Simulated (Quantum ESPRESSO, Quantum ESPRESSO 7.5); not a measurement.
# LiF, rock salt type, strained in the (001) plane: a series in biaxial strain in the plane

Aim: how the results for LiF, rock salt type, strained in the (001) plane change with biaxial strain in the plane.

Method: plane-wave DFT, PBE, GBRV ultrasoft pseudopotentials, in Quantum ESPRESSO 7.5.

This is a report of a sequence of runs, with most program output left out.

The structure was built from a prototype and need not be the compound's stable phase.

## (1) The starting structure

The structure is cubic, space group Fm-3m (No. 225). The conventional cell has a = 4.070 Å, b = 4.070 Å, c = 4.070 Å, α = 90.00°, β = 90.00°, γ = 90.00°. Nearest to Li lie 6 F at 2.04 Å. Nearest to F lie 6 Li at 2.04 Å. Farther neighbours and most contacts between anions are not listed.

Set-up: The cubic cell is relaxed first; each member is held at its strain in the plane while the axis along [001] relaxes. pwcond (ikind = 0) gives the complex bands along [001] at three points across. Fixed occupations.

Members -2, -1, 0, 1 and 2 took the same steps and show in the table alone.

## (2) Variable-cell relaxation of the reference

The bulk crystal is relaxed in cell and atoms; the members are built on its lattice constants.

ref.vc.in reads:

```
&control
  prefix = 'ref.vc'
  outdir = './out'
  pseudo_dir = './pseudo'
  nstep = 40
  forc_conv_thr = 0.001
  calculation = 'vc-relax'
/
&system
  ibrav = 0
  nat = 4
  ntyp = 2
  ecutwfc = 50
  ecutrho = 250
  occupations = 'fixed'
/
&electrons
  conv_thr = 1e-10
  mixing_beta = 0.6
  electron_maxstep = 120
/
&ions
/
&cell
  press_conv_thr = 0.2
/
ATOMIC_SPECIES
  Li  6.9400  li_pbe_v1.4.uspp.F.UPF
  F   18.9984  f_pbe_v1.4.uspp.F.UPF
CELL_PARAMETERS angstrom
  2.87792459942925 0.00000000000000 0.00000000000000
  0.00000000000000 2.87792459942925 0.00000000000000
  0.00000000000000 0.00000000000000 4.07000000000000
ATOMIC_POSITIONS crystal
  Li  0.000000000000 0.000000000000 0.000000000000
  F   0.500000000000 0.500000000000 0.000000000000
  Li  0.500000000000 0.500000000000 0.500000000000
  F   0.000000000000 0.000000000000 0.500000000000
K_POINTS automatic
  8 8 6 0 0 0
```

On the command line:

```bash
> OMP_NUM_THREADS=1 mpirun -n 4 pw.x -nk 4 -in ref.vc.in > ref.vc.out
```

Wall time 12 s (4 MPI ranks of Intel Xeon Platinum 8488C (Sapphire Rapids), shared host); peak memory 0.27 GiB; 45 s of CPU time.

Relaxation path:

```csv
step,energy less that of the first step (eV),largest force (eV/Å),volume (Å³)
1,0.0000,0.0000,33.71
2,0.0000,0.0000,33.67
3,-0.0001,0.0000,33.62
4,-0.0001,0.0000,33.61
5,-0.0001,0.0000,33.61
```

```csv
"conventional cell, symmetrised",before,after,change
a (Å),4.070,4.066,-0.1 %
b (Å),4.070,4.066,-0.1 %
c (Å),4.070,4.066,-0.1 %
volume (Å³/atom),8.43,8.40,-0.3 %
```

Final coordinates:

```xyz
4
Lattice="2.8750 0.0000 0.0000 0.0000 2.8750 0.0000 0.0000 0.0000 4.0658" Properties=species:S:1:pos:R:3 pbc="T T T"
Li    0.0000    0.0000    0.0000
F     1.4375    1.4375    0.0000
Li    1.4375    1.4375    2.0329
F     0.0000    0.0000    2.0329
```

 The last row is no step: it is a fresh SCF in the final cell with a new plane-wave basis, +0 meV from the row before.

Read from the output:

```
free energy                    : -1724.2514 eV
valence top, on the run's zero : 0.6504 eV
```

## (3) Variable-cell relaxation, -4 %

What the set-up leaves free in this member is relaxed.

m0.relax.in is the input of step 2 with these lines changed:

```diff
@@ -1,3 +1,3 @@
 &control
-  prefix = 'ref.vc'
+  prefix = 'm0.relax'
   outdir = './out'
@@ -24,3 +24,4 @@
 &cell
-  press_conv_thr = 0.2
+  cell_dofree = 'z'
+  press_conv_thr = 0.3
 /
@@ -30,5 +31,5 @@
 CELL_PARAMETERS angstrom
-  2.87792459942925 0.00000000000000 0.00000000000000
-  0.00000000000000 2.87792459942925 0.00000000000000
-  0.00000000000000 0.00000000000000 4.07000000000000
+  2.76002239776000 0.00000000000000 0.00000000000000
+  0.00000000000000 2.76002239776000 0.00000000000000
+  0.00000000000000 0.00000000000000 4.06582730600000
 ATOMIC_POSITIONS crystal
```

On the command line:

```bash
> OMP_NUM_THREADS=1 mpirun -n 4 pw.x -nk 4 -in m0.relax.in > m0.relax.out
```

Elapsed: 19 s, on 4 MPI ranks; peak memory 0.27 GiB.

Step by step:

```csv
step,energy less that of the first step (eV),largest force (eV/Å),volume (Å³)
1,0.0000,0.0000,30.97
2,-0.0048,0.0000,31.19
3,-0.0100,0.0000,31.51
4,-0.0138,0.0000,31.99
5,-0.0142,0.0000,32.17
6,-0.0142,0.0000,32.19
7,-0.0145,0.0000,32.19
```

```csv
"conventional cell, symmetrised",before,after,change
a (Å),2.760,2.760,+0.0 %
b (Å),2.760,2.760,+0.0 %
c (Å),4.066,4.226,+3.9 %
volume (Å³/atom),7.74,8.05,+3.9 %
```

The relaxed structure:

```cif
data_structure
_symmetry_space_group_name_H-M 'P 1'
_symmetry_Int_Tables_number 1
_cell_length_a 2.7600
_cell_length_b 2.7600
_cell_length_c 4.2259
_cell_angle_alpha 90.000
_cell_angle_beta 90.000
_cell_angle_gamma 90.000
_cell_volume 32.19
loop_
_atom_site_label
_atom_site_type_symbol
_atom_site_fract_x
_atom_site_fract_y
_atom_site_fract_z
_atom_site_occupancy
Li1 Li 0.00000 0.00000 0.00000 1
F2 F 0.50000 0.50000 0.00000 1
Li3 Li 0.50000 0.50000 0.50000 1
F4 F 0.00000 0.00000 0.50000 1
```

 The last row is no step: it is a fresh SCF in the final cell with a new plane-wave basis, -0 meV from the row before.

This step gave:

- free energy: -1724.2049 eV
- valence top, on the run's zero: 1.062 eV

## (4) Ground state, -4 %

The self-consistent run of this member.

m0.scf.in reads:

```
&control
  prefix = 'm0.scf'
  outdir = './out'
  pseudo_dir = './pseudo'
  calculation = 'scf'
  tprnfor = .true.
/
&system
  ibrav = 0
  nat = 4
  ntyp = 2
  ecutwfc = 40
  ecutrho = 200
  occupations = 'fixed'
  nbnd = 14
/
&electrons
  conv_thr = 1e-09
  mixing_beta = 0.6
  electron_maxstep = 120
/
ATOMIC_SPECIES
  Li  6.9400  li_pbe_v1.4.uspp.F.UPF
  F   18.9984  f_pbe_v1.4.uspp.F.UPF
CELL_PARAMETERS angstrom
  2.76002239800000 0.00000000000000 0.00000000000000
  0.00000000000000 2.76002239800000 0.00000000000000
  0.00000000000000 0.00000000000000 4.22592311500000
ATOMIC_POSITIONS crystal
  Li  0.000000000000 0.000000000000 0.000000000000
  F   0.500000000000 0.500000000000 0.000000000000
  Li  0.500000000000 0.500000000000 0.500000000000
  F   0.000000000000 0.000000000000 0.500000000000
K_POINTS automatic
  8 8 6 0 0 0
```

On the command line:

```bash
> OMP_NUM_THREADS=1 mpirun -n 4 pw.x -nk 4 -in m0.scf.in > m0.scf.out
```

Wall time 3.8 s (4 MPI ranks); peak memory 0.23 GiB; 14 s of CPU time.

This step gave:

| Property | Result |
| --- | --- |
| free energy | -1724.1991 eV |
| conduction bottom, on the run's zero | 10.15 eV |
| gap by band count | 9.087 eV |

## (5) Complex bands with pwcond.x, -4 %

pwcond with ikind = 0 solves for the decaying states at each energy.

m0.cbs.in reads:

```
&inputcond
  outdir = './out'
  prefixl = 'm0.scf'
  band_file = 'm0.cbs'
  ikind = 0
  ewind = 4.0
  epsproj = 1e-05
  nz1 = 7
  energy0 = 10.95
  denergy = -0.15
/
3
  0.00000000 0.00000000 1.00000000
  0.50000000 0.00000000 1.00000000
  0.50000000 0.50000000 1.00000000
81
```

On the command line:

```bash
> OMP_NUM_THREADS=1 mpirun -n 4 pwcond.x -in m0.cbs.in > m0.cbs.out
```

The job ended after 22 s (4 MPI ranks; peak memory 0.22 GiB).

K across = (0, 0) in the cell's reciprocal vectors; values within 0.0025 1/Å of each other count once, columns are sorted by size at each energy, a dash where no further value was kept. Im kz of the slowest decaying states against energy, zero at the highest filled level of the SCF mesh:

```csv
energy (eV),decay 1 (Å⁻¹),decay 2 (Å⁻¹),decay 3 (Å⁻¹)
-1.05,0.34,1.54,2.20
-0.60,1.52,2.17,2.20
-0.15,1.51,2.15,2.16
0.00,0.378,1.50,2.13
0.15,0.2,0.526,1.5
0.60,0.391,0.78,1.49
1.05,0.504,0.934,1.48
1.50,0.587,1.04,1.47
1.80,0.632,1.10,1.47
2.25,0.687,1.18,1.48
2.70,0.73,1.24,1.49
3.15,0.762,1.30,1.54
3.45,0.777,1.33,1.61
3.90,0.792,1.38,1.59
4.35,0.796,1.42,1.56
4.80,0.79,1.46,1.54
5.10,0.781,1.49,1.53
5.55,0.76,1.51,1.54
6.00,0.73,1.50,1.6
6.45,0.691,1.48,1.69
6.75,0.66,1.47,1.67
7.20,0.605,1.46,1.63
7.65,0.538,1.44,1.59
8.10,0.454,1.42,1.56
8.40,0.383,1.41,1.53
8.85,0.228,1.40,1.49
9.30,1.38,1.45,1.64
9.75,1.36,1.41,1.63
10.05,1.35,1.38,1.61
10.50,1.33,1.34,1.60
10.95,1.29,1.31,1.58
```

K across = (1/2, 0) in the cell's reciprocal vectors; values within 0.0025 1/Å of each other count once, columns are sorted by size at each energy, a dash where no further value was kept. Table of Im kz of the slowest decaying states by energy, zero at the highest filled level of the SCF mesh:

```csv
energy (eV),decay 1 (Å⁻¹),decay 2 (Å⁻¹),decay 3 (Å⁻¹)
-1.05,1.44,1.71,-
-0.75,1.32,1.71,-
-0.45,1.1,1.70,-
-0.15,0.27,0.859,1.70
0.00,0.333,1.09,1.70
0.30,0.422,1.28,1.69
0.60,0.486,1.37,1.68
0.90,0.534,1.42,1.68
1.20,0.573,1.47,1.67
1.50,0.604,1.50,1.66
1.80,0.63,1.52,1.65
2.25,0.66,1.54,1.64
2.55,0.676,1.55,1.63
2.85,0.689,1.56,1.62
3.15,0.699,1.57,1.61
3.45,0.707,1.57,1.60
3.75,0.712,1.57,1.59
4.20,0.717,1.57,2.80
4.50,0.718,1.56,1.57
4.80,0.717,1.55,1.57
5.10,0.715,1.54,1.57
5.40,0.711,1.53,1.56
5.70,0.705,1.52,1.56
6.15,0.693,1.50,1.55
6.45,0.683,1.49,1.54
6.75,0.672,1.47,1.54
7.05,0.658,1.46,1.53
7.35,0.643,1.45,1.52
7.65,0.625,1.43,1.51
8.10,0.594,1.41,1.50
8.40,0.57,1.40,1.48
8.70,0.543,1.39,1.47
9.00,0.511,1.37,1.46
9.30,0.475,1.36,1.45
9.60,0.432,1.34,1.44
10.05,0.35,1.32,1.42
10.35,0.274,1.30,1.40
10.65,0.154,1.29,1.39
10.95,1.27,1.37,2.42
```

K across = (1/2, 1/2) in the cell's reciprocal vectors; values within 0.0025 1/Å of each other count once, columns are sorted by size at each energy, a dash where no further value was kept. Im kz of the slowest decaying states against energy, zero at the highest filled level of the SCF mesh:

```csv
energy (eV),decay 1 (Å⁻¹),decay 2 (Å⁻¹),decay 3 (Å⁻¹)
-1.05,0.393,0.402,2.72
-0.60,0.468,0.562,2.69
-0.15,0.666,0.697,2.67
0.00,0.694,0.738,2.66
0.15,0.72,0.772,2.65
0.60,0.785,0.847,2.62
1.05,0.837,0.899,2.59
1.50,0.879,0.936,2.56
1.80,0.904,0.956,2.54
2.25,0.935,0.979,2.51
2.70,0.961,0.998,2.48
3.15,0.984,1.01,2.45
3.45,0.996,1.02,2.42
3.90,1.01,1.03,2.39
4.35,1.03,1.03,2.36
4.80,1.04,1.04,2.32
5.10,1.04,1.05,2.30
5.55,1.04,1.06,2.26
6.00,1.04,1.06,2.22
6.45,1.03,1.07,2.18
6.75,1.03,1.08,2.15
7.20,1.03,1.08,2.10
7.65,1.02,1.09,2.06
8.10,1.01,1.09,2.01
8.40,1.01,1.10,1.97
8.85,0.997,1.10,1.92
9.30,0.985,1.11,1.86
9.75,0.973,1.12,1.79
10.05,0.963,1.13,1.74
10.50,0.948,1.15,1.66
10.95,0.931,1.19,1.55
```

## (6) Relaxing cell and ions, -3 %

m1.relax.in reads:

```
&control
  prefix = 'm1.relax'
  outdir = './out'
  pseudo_dir = './pseudo'
  nstep = 40
  forc_conv_thr = 0.001
  calculation = 'vc-relax'
/
&system
  ibrav = 0
  nat = 4
  ntyp = 2
  ecutwfc = 50
  ecutrho = 250
  occupations = 'fixed'
/
&electrons
  conv_thr = 1e-10
  mixing_beta = 0.6
  electron_maxstep = 120
/
&ions
/
&cell
  cell_dofree = 'z'
  press_conv_thr = 0.3
/
ATOMIC_SPECIES
  Li  6.9400  li_pbe_v1.4.uspp.F.UPF
  F   18.9984  f_pbe_v1.4.uspp.F.UPF
CELL_PARAMETERS angstrom
  2.78877263107000 0.00000000000000 0.00000000000000
  0.00000000000000 2.78877263107000 0.00000000000000
  0.00000000000000 0.00000000000000 4.06582730600000
ATOMIC_POSITIONS crystal
  Li  0.000000000000 0.000000000000 0.000000000000
  F   0.500000000000 0.500000000000 0.000000000000
  Li  0.500000000000 0.500000000000 0.500000000000
  F   0.000000000000 0.000000000000 0.500000000000
K_POINTS automatic
  8 8 6 0 0 0
```

On the command line:

```bash
> OMP_NUM_THREADS=1 mpirun -n 4 pw.x -nk 4 -in m1.relax.in > m1.relax.out
```

The job ended after 19 s (4 MPI ranks; peak memory 0.26 GiB).

Relaxation path:

```csv
step,energy less that of the first step (eV),largest force (eV/Å),volume (Å³)
1,0.0000,0.0000,31.62
2,-0.0026,0.0000,31.78
3,-0.0055,0.0000,32.02
4,-0.0077,0.0000,32.38
5,-0.0078,0.0000,32.50
6,-0.0078,0.0000,32.52
7,-0.0079,0.0000,32.52
```

```csv
"conventional cell, symmetrised",before,after,change
a (Å),2.789,2.789,-0.0 %
b (Å),2.789,2.789,-0.0 %
c (Å),4.066,4.181,+2.8 %
volume (Å³/atom),7.91,8.13,+2.8 %
```

The relaxed structure:

```xyz
4
Lattice="2.7888 0.0000 0.0000 0.0000 2.7888 0.0000 0.0000 0.0000 4.1811" Properties=species:S:1:pos:R:3 pbc="T T T"
Li    0.0000    0.0000    0.0000
F     1.3944    1.3944    0.0000
Li    1.3944    1.3944    2.0906
F     0.0000    0.0000    2.0906
```

 The last row is no step: it is a fresh SCF in the final cell with a new plane-wave basis, -0 meV from the row before.

Read from the output:

```
free energy                    : -1724.2262 eV
valence top, on the run's zero : 0.9715 eV
```

## (7) Ground state, -3 %

m1.scf.in reads:

```
&control
  prefix = 'm1.scf'
  outdir = './out'
  pseudo_dir = './pseudo'
  calculation = 'scf'
  tprnfor = .true.
/
&system
  ibrav = 0
  nat = 4
  ntyp = 2
  ecutwfc = 40
  ecutrho = 200
  occupations = 'fixed'
  nbnd = 14
/
&electrons
  conv_thr = 1e-09
  mixing_beta = 0.6
  electron_maxstep = 120
/
ATOMIC_SPECIES
  Li  6.9400  li_pbe_v1.4.uspp.F.UPF
  F   18.9984  f_pbe_v1.4.uspp.F.UPF
CELL_PARAMETERS angstrom
  2.78877263100000 0.00000000000000 0.00000000000000
  0.00000000000000 2.78877263100000 0.00000000000000
  0.00000000000000 0.00000000000000 4.18111584200000
ATOMIC_POSITIONS crystal
  Li  0.000000000000 0.000000000000 0.000000000000
  F   0.500000000000 0.500000000000 0.000000000000
  Li  0.500000000000 0.500000000000 0.500000000000
  F   0.000000000000 0.000000000000 0.500000000000
K_POINTS automatic
  8 8 6 0 0 0
```

On the command line:

```bash
> OMP_NUM_THREADS=1 mpirun -n 4 pw.x -nk 4 -in m1.scf.in > m1.scf.out
```

Run time: 3.3 s. Hardware: 4 MPI ranks; peak memory 0.23 GiB.

Numbers from this step:

- free energy: -1724.2208 eV
- valence top, on the run's zero: 0.9716 eV
- conduction bottom, on the run's zero: 9.996 eV
- gap by band count: 9.025 eV

## (8) Complex bands with pwcond.x, -3 %

m1.cbs.in is the input of step 5 with these lines changed:

```diff
@@ -2,4 +2,4 @@
   outdir = './out'
-  prefixl = 'm0.scf'
-  band_file = 'm0.cbs'
+  prefixl = 'm1.scf'
+  band_file = 'm1.cbs'
   ikind = 0
```

On the command line:

```bash
> OMP_NUM_THREADS=1 mpirun -n 4 pwcond.x -in m1.cbs.in > m1.cbs.out
```

It took 21 s on 4 MPI ranks; peak memory 0.22 GiB.

K across = (0, 0) in the cell's reciprocal vectors; values within 0.0025 1/Å of each other count once, columns are sorted by size at each energy, a dash where no further value was kept. Table of Im kz of the slowest decaying states by energy, zero at the highest filled level of the SCF mesh:

```csv
energy (eV),decay 1 (Å⁻¹),decay 2 (Å⁻¹),decay 3 (Å⁻¹)
-1.050,0.315,1.51,2.18
-0.450,1.49,2.12,2.15
0.000,0.333,1.48,2.08
0.450,0.354,0.691,1.47
1.050,0.523,0.919,1.46
1.500,0.61,1.03,1.46
1.950,0.678,1.12,1.46
2.550,0.745,1.22,1.50
3.000,0.781,1.28,1.59
3.450,0.805,1.33,1.56
4.050,0.818,1.40,1.54
4.500,0.815,1.45,1.52
4.950,0.802,1.50,1.79
5.550,0.77,1.48,1.58
6.000,0.736,1.46,1.71
6.450,0.694,1.45,1.67
7.050,0.623,1.43,1.62
7.500,0.557,1.42,1.59
7.950,0.475,1.40,1.55
8.550,0.322,1.38,1.50
9.000,0.074,1.36,1.46
9.450,1.35,1.42,1.61
10.050,1.33,1.36,1.59
10.500,1.31,1.31,1.57
```

## (9) Variable-cell relaxation, 3 %

m7.relax.in reads:

```
&control
  prefix = 'm7.relax'
  outdir = './out'
  pseudo_dir = './pseudo'
  nstep = 40
  forc_conv_thr = 0.001
  calculation = 'vc-relax'
/
&system
  ibrav = 0
  nat = 4
  ntyp = 2
  ecutwfc = 50
  ecutrho = 250
  occupations = 'fixed'
/
&electrons
  conv_thr = 1e-10
  mixing_beta = 0.6
  electron_maxstep = 120
/
&ions
/
&cell
  cell_dofree = 'z'
  press_conv_thr = 0.3
/
ATOMIC_SPECIES
  Li  6.9400  li_pbe_v1.4.uspp.F.UPF
  F   18.9984  f_pbe_v1.4.uspp.F.UPF
CELL_PARAMETERS angstrom
  2.96127403093000 0.00000000000000 0.00000000000000
  0.00000000000000 2.96127403093000 0.00000000000000
  0.00000000000000 0.00000000000000 4.06582730600000
ATOMIC_POSITIONS crystal
  Li  0.000000000000 0.000000000000 0.000000000000
  F   0.500000000000 0.500000000000 0.000000000000
  Li  0.500000000000 0.500000000000 0.500000000000
  F   0.000000000000 0.000000000000 0.500000000000
K_POINTS automatic
  8 8 6 0 0 0
```

On the command line:

```bash
> OMP_NUM_THREADS=1 mpirun -n 4 pw.x -nk 4 -in m7.relax.in > m7.relax.out
```

It took 17 s on 4 MPI ranks; peak memory 0.27 GiB; 68 s of CPU time.

Relaxation path:

```csv
step,energy less that of the first step (eV),largest force (eV/Å),volume (Å³)
1,0.0000,0.0000,35.65
2,-0.0023,0.0000,35.50
3,-0.0043,0.0000,35.33
4,-0.0063,0.0000,35.07
5,-0.0069,0.0000,34.82
6,-0.0069,0.0000,34.84
7,-0.0068,0.0000,34.84
```

```csv
"conventional cell, symmetrised",before,after,change
a (Å),2.961,2.961,+0.0 %
b (Å),2.961,2.961,+0.0 %
c (Å),4.066,3.973,-2.3 %
volume (Å³/atom),8.91,8.71,-2.3 %
```

The relaxed structure:

```xyz
4
Lattice="2.9613 0.0000 0.0000 0.0000 2.9613 0.0000 0.0000 0.0000 3.9730" Properties=species:S:1:pos:R:3 pbc="T T T"
Li    0.0000    0.0000    0.0000
F     1.4806    1.4806    0.0000
Li    1.4806    1.4806    1.9865
F     0.0000    0.0000    1.9865
```

 The last row is no step: it is a fresh SCF in the final cell with a new plane-wave basis, +0 meV from the row before.

Read from the output:

```
free energy                    : -1724.2321 eV
valence top, on the run's zero : 0.4157 eV
```

## (10) Ground state, 3 %

m7.scf.in reads:

```
&control
  prefix = 'm7.scf'
  outdir = './out'
  pseudo_dir = './pseudo'
  calculation = 'scf'
  tprnfor = .true.
/
&system
  ibrav = 0
  nat = 4
  ntyp = 2
  ecutwfc = 40
  ecutrho = 200
  occupations = 'fixed'
  nbnd = 14
/
&electrons
  conv_thr = 1e-09
  mixing_beta = 0.6
  electron_maxstep = 120
/
ATOMIC_SPECIES
  Li  6.9400  li_pbe_v1.4.uspp.F.UPF
  F   18.9984  f_pbe_v1.4.uspp.F.UPF
CELL_PARAMETERS angstrom
  2.96127403100000 0.00000000000000 0.00000000000000
  0.00000000000000 2.96127403100000 0.00000000000000
  0.00000000000000 0.00000000000000 3.97298087800000
ATOMIC_POSITIONS crystal
  Li  0.000000000000 0.000000000000 0.000000000000
  F   0.500000000000 0.500000000000 0.000000000000
  Li  0.500000000000 0.500000000000 0.500000000000
  F   0.000000000000 0.000000000000 0.500000000000
K_POINTS automatic
  8 8 6 0 0 0
```

On the command line:

```bash
> OMP_NUM_THREADS=1 mpirun -n 4 pw.x -nk 4 -in m7.scf.in > m7.scf.out
```

Run time: 3.5 s. Hardware: 4 MPI ranks; peak memory 0.24 GiB; 13 s of CPU time.

Read from the output:

```
free energy                          : -1724.2263 eV
valence top, on the run's zero       : 0.4151 eV
conduction bottom, on the run's zero : 8.887 eV
gap by band count                    : 8.472 eV
```

## (11) Complex band structure, 3 %

m7.cbs.in is the input of step 8 with these lines changed:

```diff
@@ -2,4 +2,4 @@
   outdir = './out'
-  prefixl = 'm1.scf'
-  band_file = 'm1.cbs'
+  prefixl = 'm7.scf'
+  band_file = 'm7.cbs'
   ikind = 0
```

On the command line:

```bash
> OMP_NUM_THREADS=1 mpirun -n 4 pwcond.x -in m7.cbs.in > m7.cbs.out
```

Run time: 25 s. Hardware: 4 MPI ranks; peak memory 0.22 GiB; 98 s of CPU time.

K across = (0, 0) in the cell's reciprocal vectors; values within 0.0025 1/Å of each other count once, columns are sorted by size at each energy, a dash where no further value was kept. The Im kz of the slowest decaying states by energy, zero at the highest filled level of the SCF mesh:

```csv
energy (eV),decay 1 (Å⁻¹),decay 2 (Å⁻¹),decay 3 (Å⁻¹)
-1.05,0.104,1.37,1.88
-0.60,1.36,1.82,2.07
-0.15,1.35,1.76,2.04
0.00,0.248,1.34,1.73
0.15,0.359,0.367,1.34
0.60,0.57,0.695,1.35
1.05,0.716,0.879,1.44
1.50,0.827,1.01,1.41
1.80,0.884,1.09,1.38
2.25,0.936,1.19,1.36
2.70,0.954,1.28,1.34
3.15,0.949,1.34,1.38
3.45,0.938,1.34,1.47
3.90,0.912,1.33,1.58
4.35,0.88,1.33,1.58
4.80,0.841,1.33,1.58
5.10,0.812,1.32,1.58
5.55,0.764,1.32,1.57
6.00,0.71,1.31,1.56
6.45,0.648,1.30,1.55
6.75,0.602,1.30,1.54
7.20,0.522,1.29,1.50
7.65,0.424,1.28,1.46
8.10,0.288,1.27,1.42
8.40,0.127,1.26,1.39
8.85,1.25,1.34,1.48
9.30,1.24,1.3,1.46
9.75,1.22,1.25,1.45
10.05,1.21,1.22,1.43
10.50,1.17,1.20,1.41
10.95,1.12,1.18,1.39
```

(Part 1 of 2 ends here.)

[Logs are printed without paths, hosts, clocks, repeated set-up lines and the standing remarks that a program may print on its own settings, such as how far it seeks lower states.]

[Hosts, paths, dates, database ids (printed as entryN), source tags and the programs' standing remarks are cut or masked in the printed files.]

[Maps of the electrostatic potential energy from the unnamed code leave out the sawtooth potential of an applied field or a dipole correction, so their vacuum need not be flat; planar profiles and work functions include it.]
